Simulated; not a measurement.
# What RbPt (built on the sites of a database entry of LiPt) distorts into, part 2 of 2

Which phase does RbPt (built on the sites of a database entry of LiPt) fall into along its unstable mode, and how much energy does it gain?

DFT PBEsol, scalar-relativistic, plane waves, PAW.

So far, highest frequency on the path or at a solved wavevector (cm⁻¹): step 2 (response at finite wavevector) 208. Also lowest frequency on the path (cm⁻¹): step 2 -67.4.

The structure was built from a prototype and need not be the compound's stable phase.

**5. Energy along the mode, all amplitudes (two of the runs are shown above)**

An imaginary frequency means negative curvature, so the energy should fall and then rise again as anharmonic terms take over.

Numbers from this step:

```yaml
depth_at_the_lowest_point_sampled: 5.855 meV/atom
largest_atomic_shift_at_that_point: 0.22 Å
```

Energy from the parent against largest atomic shift:

| largest atomic shift (Å) | energy from the parent (meV/atom) |
| --- | --- |
| 0.000 | 0 |
| 0.040 | -0.334 |
| 0.080 | -1.28 |
| 0.140 | -3.42 |
| 0.220 | -5.86 |
| 0.320 | -2.21 |
| 0.450 | 36.7 |

Displacement at unit largest shift by atom:

| atom | x (Å) | y (Å) | z (Å) | size |
| --- | --- | --- | --- | --- |
| Rb1 | 0.00 | 0.00 | 0.75 | 0.75 |
| Rb2 | 0.00 | 0.00 | -0.75 | 0.75 |
| Rb3 | 0.00 | 0.00 | -0.08 | 0.08 |
| Rb4 | 0.00 | 0.00 | 0.08 | 0.08 |
| Rb5 | 0.00 | 0.00 | -0.67 | 0.67 |
| Rb6 | 0.00 | 0.00 | 0.67 | 0.67 |
| Pt7 | 0.00 | -0.56 | 0.00 | 0.56 |
| Pt8 | 0.00 | 0.56 | 0.00 | 0.56 |
| Pt9 | 0.00 | -0.44 | 0.00 | 0.44 |
| Pt10 | 0.00 | 0.44 | 0.00 | 0.44 |
| Pt11 | 0.00 | 1.00 | 0.00 | 1.00 |
| Pt12 | 0.00 | -1.00 | 0.00 | 1.00 |

The lowest of the steps tried is at 0.22 Å, 5.86 meV/atom below the parent; the bottom of the well need not coincide with a step.

**6. Relaxation from the frozen mode**

Starting from the lowest point found, all atoms and the cell are let go, so that strain and other modes of the same symmetry can join in.

Contents of input.yaml:

```yaml
crystal:
  lattice:
    - [3.0415158778, 0.0, 0.0]
    - [-1.520757939, 7.9020900486, 0.0]
    - [0.0, 0.0, 10.8522046204]
  atoms:
    - { symbol: Rb, position: [0.0, 0.0, 0.2651309206] }
    - { symbol: Rb, position: [0.0, 0.0, 0.7348690794] }
    - { symbol: Rb, position: [0.6666666667, 0.3333333333, 0.2484413934] }
    - { symbol: Rb, position: [0.6666666667, 0.3333333333, 0.7515586066] }
    - { symbol: Rb, position: [0.3333333333, 0.6666666667, 0.2364276295] }
    - { symbol: Rb, position: [0.3333333333, 0.6666666667, 0.7635723705] }
    - { symbol: Pt, position: [0.5477519494, 0.0955038989, 0.0] }
    - { symbol: Pt, position: [0.5633591617, 0.1267183234, 0.5] }
    - { symbol: Pt, position: [0.2161052386, 0.4322104773, 0.0] }
    - { symbol: Pt, position: [0.2283392058, 0.4566784116, 0.5] }
    - { symbol: Pt, position: [0.9028092567, 0.8056185134, 0.0] }
    - { symbol: Pt, position: [0.8749685211, 0.7499370421, 0.5] }
kpoints:
  mp_grid: { grid: [12, 12, 4] }
hamiltonian:
  xc: pbesol
scf:
  occupations: { method: methfessel_paxton, width: 0.2 }
output:
  forces: true
  stress: true
  eigenvalues: true
relax:
  adjacent_minimum: "off"
  f_tol: 0.002
  max_steps: 120
  cell: { stress_tol: 0.03 }
```

Started as:

```console
> dft run input.yaml --threads 8 --pin off --max-ram 14336MiB --backend cpu --events-out ev --progress --plain --runs-dir out
```

Numbers of over 12 decimals in the logs are rounded to 6 here.

What it wrote:

```text
[...]
Crystal: 12 atoms, lattice volume = 260.825 Å³
Basis set: ecut = 420 eV, 5103 PW (Γ), exchange–correlation on 48×108×150 points (8 copies of the dense FFT grid, shifted against one another)
Bands: 98, of which v1, the nominal top of the filled ones, is band 81 counted from 1 (80 counted from 0)
Symmetry: 4 space group operations
[...]
k-points: 129 of 576 (time reversal used)
[...]
SCF iter   1: F=—  HF=-93598.731166 eV  |F-HF|=—  |Δ(HF+E_count)|=         —  Δρ=5.97e-3  dr2=6.56e-2  ethr=1.77e-3  ⟨swp⟩=7.3  Hψ=51976  notcnv=0
[...]
SCF iter   9: F=-93598.723462 eV  HF=-93598.723462 eV  |F-HF|=3.50e-8  |Δ(HF+E_count)|=   6.36e-9  S|Δr|=    0.00e0  Δρ=2.20e-6  dr2=4.88e-8  ethr=6.17e-11  ⟨swp⟩=9.3  Hψ=55279  notcnv=0
SCF 1 converged in 9 iterations: F = -93598.723462 eV  dr2 = 4.88e-8
[...]
relax step   1: F+E_penalty+E_count = -93598.72346236 eV  Δ(F+E_penalty+E_count) = +0.000e0 eV  max|allowed force component| = 4.072e-1 eV/Å  Δτ_max = 0.0000 Å  P = +1.199 GPa  Ω = 260.825 Å³  (9 SCF iters, dr2 threshold 1.00e-7 eV, accepted)
Crystal: 12 atoms, lattice volume = 268.952 Å³
Basis set: ecut = 420 eV, 5215 PW (Γ), exchange–correlation on 48×108×150 points (8 copies of the dense FFT grid, shifted against one another)
[...]
iter 1 solved again at ethr=7.44e-4 eV; its pass at ethr=3.10e-3 eV (dr2=1.20e0 eV) is discarded
[...]
SCF iter   9: F=-93598.944253 eV  HF=-93598.944254 eV  |F-HF|=4.43e-7  |Δ(HF+E_count)|=   4.47e-7  S|Δr|=    0.00e0  Δρ=7.50e-6  dr2=5.66e-7  ethr=7.41e-10  ⟨swp⟩=7.3  Hψ=52703  notcnv=0
SCF 2 converged in 9 iterations: F = -93598.944253 eV  dr2 = 5.66e-7
[...]
relax step   2: F+E_penalty+E_count = -93598.94425313 eV  Δ(F+E_penalty+E_count) = -2.208e-1 eV  max|allowed force component| = 6.225e-1 eV/Å  Δτ_max = 0.1298 Å  P = -0.251 GPa  Ω = 268.952 Å³  energy of the carried Pulay correction = -9.896e-4 eV  (9 SCF iters, dr2 threshold 1.20e-6 eV, accepted)
Crystal: 12 atoms, lattice volume = 280.790 Å³
Basis set: ecut = 420 eV, 5459 PW (Γ), exchange–correlation on 48×108×150 points (8 copies of the dense FFT grid, shifted against one another)
[...]
SCF iter  10: F=-93599.288188 eV  HF=-93599.288188 eV  |F-HF|=2.36e-7  |Δ(HF+E_count)|=   3.34e-7  S|Δr|=    0.00e0  Δρ=5.80e-6  dr2=3.01e-7  ethr=7.41e-10  ⟨swp⟩=9.8  Hψ=56976  notcnv=0
SCF 3 converged in 10 iterations: F = -93599.288188 eV  dr2 = 3.01e-7
[...]
relax step   3: F+E_penalty+E_count = -93599.28818785 eV  Δ(F+E_penalty+E_count) = -3.439e-1 eV  max|allowed force component| = 1.099e0 eV/Å  Δτ_max = 0.1950 Å  P = -1.259 GPa  Ω = 280.790 Å³  energy of the carried Pulay correction = -2.378e-3 eV  (10 SCF iters, dr2 threshold 1.20e-6 eV, accepted)
[... from here on, the SCF cycles and remarks between the steps are left out ...]
relax step   4: F+E_penalty+E_count = -93599.55583188 eV  Δ(F+E_penalty+E_count) = -2.676e-1 eV  max|allowed force component| = 1.637e0 eV/Å  Δτ_max = 0.1914 Å  P = -1.106 GPa  Ω = 292.211 Å³  energy of the carried Pulay correction = -3.662e-3 eV  (10 SCF iters, dr2 threshold 1.20e-6 eV, accepted)
relax step   5: F+E_penalty+E_count = -93600.36604637 eV  Δ(F+E_penalty+E_count) = -8.102e-1 eV  max|allowed force component| = 1.761e0 eV/Å  Δτ_max = 0.2000 Å  P = +1.092 GPa  Ω = 291.813 Å³  energy of the carried Pulay correction = -3.618e-3 eV  (10 SCF iters, dr2 threshold 1.20e-6 eV, accepted)
relax step   6: F+E_penalty+E_count = -93601.00888028 eV  Δ(F+E_penalty+E_count) = -6.428e-1 eV  max|allowed force component| = 1.009e0 eV/Å  Δτ_max = 0.1880 Å  P = +1.391 GPa  Ω = 299.377 Å³  energy of the carried Pulay correction = -4.440e-3 eV  (10 SCF iters, dr2 threshold 1.20e-6 eV, accepted)
relax step   7: F+E_penalty+E_count = -93601.20051831 eV  Δ(F+E_penalty+E_count) = -1.916e-1 eV  max|allowed force component| = 8.298e-2 eV/Å  Δτ_max = 0.1389 Å  P = -0.501 GPa  Ω = 306.209 Å³  energy of the carried Pulay correction = -5.165e-3 eV  (9 SCF iters, dr2 threshold 1.20e-6 eV, accepted)
relax step   8: F+E_penalty+E_count = -93601.20872000 eV  Δ(F+E_penalty+E_count) = -8.202e-3 eV  max|allowed force component| = 9.518e-2 eV/Å  Δτ_max = 0.0670 Å  P = -0.475 GPa  Ω = 307.436 Å³  energy of the carried Pulay correction = -5.293e-3 eV  (9 SCF iters, dr2 threshold 1.20e-6 eV, accepted)
relax step   9: F+E_penalty+E_count = -93601.21854633 eV  Δ(F+E_penalty+E_count) = -9.826e-3 eV  max|allowed force component| = 2.345e-2 eV/Å  Δτ_max = 0.0432 Å  P = -0.031 GPa  Ω = 304.221 Å³  energy of the carried Pulay correction = -4.956e-3 eV  (8 SCF iters, dr2 threshold 1.20e-6 eV, accepted)
relax step  10: F+E_penalty+E_count = -93601.21880738 eV  Δ(F+E_penalty+E_count) = -2.611e-4 eV  max|allowed force component| = 5.724e-3 eV/Å  Δτ_max = 0.0082 Å  P = -0.008 GPa  Ω = 303.984 Å³  energy of the carried Pulay correction = -4.931e-3 eV  (8 SCF iters, dr2 threshold 3.44e-8 eV, accepted)
relax step  11: F+E_penalty+E_count = -93601.21884233 eV  Δ(F+E_penalty+E_count) = -3.495e-5 eV  max|allowed force component| = 8.959e-4 eV/Å  Δτ_max = 0.0022 Å  P = -0.001 GPa  Ω = 303.927 Å³  energy of the carried Pulay correction = -4.925e-3 eV  (9 SCF iters, dr2 threshold 2.05e-9 eV, accepted)
relax step  12: F+E_penalty+E_count = -93601.33909810 eV  Δ(F+E_penalty+E_count) = -1.203e-1 eV  max|allowed force component| = 8.830e-3 eV/Å  Δτ_max = 0.0000 Å  P = +0.691 GPa  Ω = 303.927 Å³  stress off target by 1.81e0 GPa  SCF on the basis re-selected at this cell (its energy is not comparable with the rows above)  (10 SCF iters)
relax step  13: F+E_penalty+E_count = -93601.38558470 eV  Δ(F+E_penalty+E_count) = -4.649e-2 eV  max|allowed force component| = 3.451e-2 eV/Å  Δτ_max = 0.0418 Å  P = +0.140 GPa  Ω = 308.905 Å³  energy of the carried Pulay correction = -7.403e-4 eV  (8 SCF iters, dr2 threshold 1.20e-6 eV, accepted)
relax step  14: F+E_penalty+E_count = -93601.39061550 eV  Δ(F+E_penalty+E_count) = -5.031e-3 eV  max|allowed force component| = 2.414e-2 eV/Å  Δτ_max = 0.0423 Å  P = +0.040 GPa  Ω = 311.060 Å³  energy of the carried Pulay correction = -1.110e-3 eV  (9 SCF iters, dr2 threshold 3.27e-7 eV, accepted)
relax step  15: F+E_penalty+E_count = -93601.39090657 eV  Δ(F+E_penalty+E_count) = -2.911e-4 eV  max|allowed force component| = 3.789e-3 eV/Å  Δτ_max = 0.0080 Å  P = -0.006 GPa  Ω = 311.086 Å³  energy of the carried Pulay correction = -1.133e-3 eV  (8 SCF iters, dr2 threshold 3.64e-8 eV, accepted)
relax step  16: F+E_penalty+E_count = -93601.39092358 eV  Δ(F+E_penalty+E_count) = -1.700e-5 eV  max|allowed force component| = 9.986e-4 eV/Å  Δτ_max = 0.0013 Å  P = -0.001 GPa  Ω = 311.101 Å³  energy of the carried Pulay correction = -1.132e-3 eV  (8 SCF iters, dr2 threshold 8.97e-10 eV, accepted)
[...]
SCF iter   1: F=—  HF=-93601.391630 eV  |F-HF|=—  |Δ(HF+E_count)|=         —  Δρ=6.63e-5  dr2=1.30e-6  ethr=3.87e-6  ⟨swp⟩=3.0  Hψ=81301  notcnv=0
eigensolver tolerance schedule: the retry pair's looser diagonalisation over-reported the residual by 4817.95 of it (diagonalisation noise at an unbounded share of the residual, at the tolerance the schedule requests for it); recorded, not acted on — ethr = c·dr2/N_el stays at c = 1.0e-1
[...]
SCF iter   2: F=—  HF=-93601.391812 eV  |F-HF|=—  |Δ(HF+E_count)|=   1.82e-4  S|Δr|=    0.00e0  Δρ=3.32e-5  dr2=3.01e-7  ethr=8.02e-10  ⟨swp⟩=3.0  Hψ=27034  notcnv=0
[...]
SCF iter   7: F=-93601.391820 eV  HF=-93601.391820 eV  |F-HF|=1.46e-11  |Δ(HF+E_count)|=  1.46e-11  S|Δr|=    0.00e0  Δρ=4.41e-8  dr2=2.11e-11  ethr=1.00e-12  ⟨swp⟩=3.6  Hψ=44725  notcnv=0
SCF 17 converged in 7 iterations: F = -93601.391820 eV  dr2 = 2.11e-11
relax step  17: F+E_penalty+E_count = -93601.39181962 eV  Δ(F+E_penalty+E_count) = -8.960e-4 eV  max|allowed force component| = 1.050e-3 eV/Å  Δτ_max = 0.0000 Å  P = -0.008 GPa  Ω = 311.101 Å³  stress off target by 1.01e-2 GPa  SCF on the basis re-selected at this cell (its energy is not comparable with the rows above)  (7 SCF iters)
[...]
SCF converged after 7 iterations
[...]
Free energy (F): -93601.391820 eV
[...]
Internal energy: -93601.420705 eV  (E = F + TS)
E sigma→0 (E₀):  -93601.399041 eV
Entropy (-TS):   0.028886 eV (2.407 meV/atom)
Fermi energy:    11.070109 eV
[...]
--- Forces (eV/Å), atoms counted from 1 ---
  atom   1  Rb     0.00000000    -0.00013718     0.00006173
  atom   2  Rb     0.00000000    -0.00013718    -0.00006173
  atom   3  Rb    -0.00000000     0.00010625    -0.00010697
  atom   4  Rb    -0.00000000     0.00010625     0.00010697
  atom   5  Rb     0.00000000    -0.00000990     0.00005186
  atom   6  Rb     0.00000000    -0.00000990    -0.00005186
  atom   7  Pt     0.00000000    -0.00002306     0.00000000
  atom   8  Pt     0.00000000    -0.00018995    -0.00000000
  atom   9  Pt     0.00000000    -0.00032036     0.00000000
  atom  10  Pt    -0.00000000     0.00105006    -0.00000000
  atom  11  Pt    -0.00000000     0.00017883    -0.00000000
  atom  12  Pt     0.00000000    -0.00061182     0.00000000
  max |Σ_I F_I| component: 2.05e-6 eV/Å
--- Stress (GPa, compression-positive) ---
       -0.007965       0.000000       0.000000
        0.000000      -0.010109      -0.000000
        0.000000      -0.000000      -0.006821
  P = ⅓ Tr σ = -0.0083 GPa (-0.083 kbar)
--- Band table (eV; the first three rows and the last of 129) ---
  k-point 0: bands = [... 77 lower, 10.2048, 10.3324, 10.3542, 10.3984, 10.5777, 10.5883, 11.6829, 11.7360, ... 13 higher]
  k-point 1: bands = [... 77 lower, 10.2007, 10.2352, 10.3166, 10.5776, 10.5879, 10.9701, 11.6829, 11.7360, ... 13 higher]
  k-point 2: bands = [... 77 lower, 10.1960, 10.2414, 10.2967, 10.5776, 10.5876, 11.6829, 11.6953, 11.7120, ... 13 higher]
  k-point 128: bands = [... 77 lower, 10.8678, 11.9077, 12.1116, 12.3344, 12.4236, 12.5776, 12.7712, 12.8161, ... 13 higher]
--- Relaxed structure (15 steps of the walk, 15 accepted, 2 SCFs on fresh bases) ---
  F+E_penalty+E_count = -93601.39181962 eV   max|allowed force component| = 1.050e-3 eV/Å   (the final SCF, on the basis selected at the relaxed cell)
  cell:  # Å, volume = 311.1011 Å³
    - [2.963569, 1.875179272606134e-11, 0]
    - [-1.481785, 9.811348, -9.980702319311746e-17]
    - [0, -1.3706832389696502e-16, 10.699361]
  atoms:
    - { symbol: Rb, position: [-0.010238, -0.020476, 0.310310] }
    - { symbol: Rb, position: [-0.010238, -0.020476, 0.689690] }
    - { symbol: Rb, position: [0.664649, 0.329299, 0.249691] }
    - { symbol: Rb, position: [0.664649, 0.329299, 0.750309] }
    - { symbol: Rb, position: [0.328600, 0.657199, 0.186525] }
    - { symbol: Rb, position: [0.328600, 0.657199, 0.813475] }
    - { symbol: Pt, position: [0.566228, 0.132455, -1.4978060518280806e-18] }
    - { symbol: Pt, position: [0.606793, 0.213586, 0.500000] }
    - { symbol: Pt, position: [0.180442, 0.360884, 2.8788781968363648e-18] }
    - { symbol: Pt, position: [0.224333, 0.448667, 0.500000] }
    - { symbol: Pt, position: [0.954522, 0.909044, -4.184760912103223e-18] }
    - { symbol: Pt, position: [0.834994, 0.669987, 0.500000] }
```

It took 6.2 min on 8 threads of Intel Xeon 6975P-C (Granite Rapids), shared host; peak memory 3.3 GiB; 49 min of CPU time.

The steps of the relaxation:

| step | energy less that of the first step (eV) | largest force component (eV/Å) | pressure (GPa) | volume (Å³) |
| --- | --- | --- | --- | --- |
| 1 | 0.0000 | 0.4072 | 1.20 | 260.83 |
| 2 | -0.2208 | 0.6225 | -0.25 | 268.95 |
| 3 | -0.5647 | 1.0987 | -1.26 | 280.79 |
| 4 | -0.8324 | 1.6367 | -1.11 | 292.21 |
| 5 | -1.6426 | 1.7614 | 1.09 | 291.81 |
| 6 | -2.2854 | 1.0088 | 1.39 | 299.38 |
| 7 | -2.4771 | 0.0830 | -0.50 | 306.21 |
| 8 | -2.4853 | 0.0952 | -0.47 | 307.44 |
| 9 | -2.4951 | 0.0235 | -0.03 | 304.22 |
| 10 | -2.4953 | 0.0057 | -0.01 | 303.98 |
| 11 | -2.4954 | 0.0009 | 0.00 | 303.93 |
| 12* | -2.6156 | 0.0088 | 0.69 | 303.93 |
| 13 | -2.6621 | 0.0345 | 0.14 | 308.91 |
| 14 | -2.6672 | 0.0241 | 0.04 | 311.06 |
| 15 | -2.6674 | 0.0038 | -0.01 | 311.09 |
| 16 | -2.6675 | 0.0010 | 0.00 | 311.10 |
| 17* | -2.6684 | 0.0010 | -0.01 | 311.10 |

Relaxation steps marked * repeat the geometry before them on a plane-wave basis chosen anew for their cell, so energy and pressure can jump there.

The run keeps the 4 symmetry operations that it works with, so distortions that break them were not tested.

| cell as run | before | after | change |
| --- | --- | --- | --- |
| a (Å) | 3.042 | 2.964 | -2.6 % |
| b (Å) | 8.047 | 9.923 | +23.3 % |
| c (Å) | 10.852 | 10.699 | -1.4 % |
| γ (°) | 100.89 | 98.59 | -2.3 % |
| volume (Å³/atom) | 21.74 | 25.93 | +19.3 % |

The atoms that moved most (Å, as changes of fractional coordinates times the final cell):

| atom | dx | dy | dz | length |
| --- | --- | --- | --- | --- |
| Pt11 | 0.000 | 1.015 | 0.000 | 1.015 |
| Pt8 | 0.000 | 0.852 | 0.000 | 0.852 |
| Pt12 | 0.000 | -0.784 | 0.000 | 0.784 |
| Pt9 | 0.000 | -0.700 | 0.000 | 0.700 |
| Rb5 | 0.000 | -0.093 | -0.534 | 0.542 |
| Rb6 | 0.000 | -0.093 | 0.534 | 0.542 |
| Rb2 | 0.000 | -0.201 | -0.483 | 0.523 |
| Rb1 | 0.000 | -0.201 | 0.483 | 0.523 |

Final coordinates:

```xyz
12
Lattice="2.9636 0.0000 0.0000 -1.4818 9.8113 0.0000 0.0000 0.0000 10.6994" Properties=species:S:1:pos:R:3 pbc="T T T"
Rb    0.0000   -0.2009    3.3201
Rb    0.0000   -0.2009    7.3792
Rb    1.4818    3.2309    2.6715
Rb    1.4818    3.2309    8.0278
Rb    0.0000    6.4480    1.9957
Rb    0.0000    6.4480    8.7037
Pt    1.4818    1.2996    0.0000
Pt    1.4818    2.0956    5.3497
Pt    0.0000    3.5408    0.0000
Pt    0.0000    4.4020    5.3497
Pt    1.4818    8.9190    0.0000
Pt    1.4818    6.5735    5.3497
```

This step gave:

```
pressure        : -0.008298 GPa
volume per atom : 25.93 Å³
```

The distorted start has space group Amm2; the relaxation ends in Amm2.

**7. The phases reached**

The phases reached along the modes that were followed are set side by side.

Energies are those of the first relaxation, on the mesh of the frozen mode; space group, volume and gap are those of the last relaxation. Phases, by row:

| mode frozen in | space group | energy from parent (meV/atom) | volume (Å³/atom) | gap on mesh (eV) | lowest zone-centre optical mode (cm⁻¹) | largest shift (Å) |
| --- | --- | --- | --- | --- | --- | --- |
| parent | P-6m2 | 0 | 21.73 | 0 | – | – |
| q = (0.333, 0.333, -0.5), 67i cm⁻¹ | P-62m | -259.1 | 24.03 | 0 | – | 1.04 |
| q = (0, 0.333, -0.5), 45i cm⁻¹ | Amm2 | -229 | 25.93 | 0 | – | 1.288 |

**8. What came out**

```json
{
 "unstable mode of the parent": "q = (0, 0.333, -0.5), 45i cm⁻¹",
 "depth at the lowest point sampled": "5.86 meV/atom",
 "largest atomic shift at that point": "0.22 Å",
 "space group reached (within 0.01 Å)": "Amm2",
 "energy gained over the parent (first relaxation, on the mesh of the frozen mode)": "229 meV/atom",
 "volume per atom, phase reached": "25.9 Å³"
}
```

**Reading.** Along this mode the structure falls into Amm2, 229 meV/atom below the parent. At the parent's cell the well is 5.855 meV/atom deep on the steps tried, with its lowest point at a shift of 0.22 Å. Relaxing atoms and cell changes the gain by +223.12 meV/atom against the lowest step (energies at zero smearing). Most of the total comes from this relaxation. The modes of the phase reached were not computed on this path. Of the 2 patterns followed to their end from this parent, this one ends 30.2 meV/atom above the lowest, P-62m. Each path keeps the symmetry of its pattern, so a lower phase may lie along a pattern not tried. With no gap, or one that is small against the smearing, the frequencies hang on the k mesh and the smearing, most of all near Kohn anomalies. The phonon runs are without spin polarisation, although the cell has an odd electron count. The volume moved by more than a tenth on the k mesh of the start, so the energy gain is rough. Spin-orbit coupling is left out, which can matter for the heavy elements here. A phonon run warned that its eigensolver left some bands unconverged in a pass. The starting cell was built on a prototype and not taken from a measurement, so the phase need not exist.

[Logs are printed without paths, hosts, clocks, repeated set-up lines and the standing remarks that a program may print on its own settings, such as how far it seeks lower states.]

[Hosts, paths, dates, database ids (printed as entryN), source tags and the programs' standing remarks are cut or masked in the printed files.]
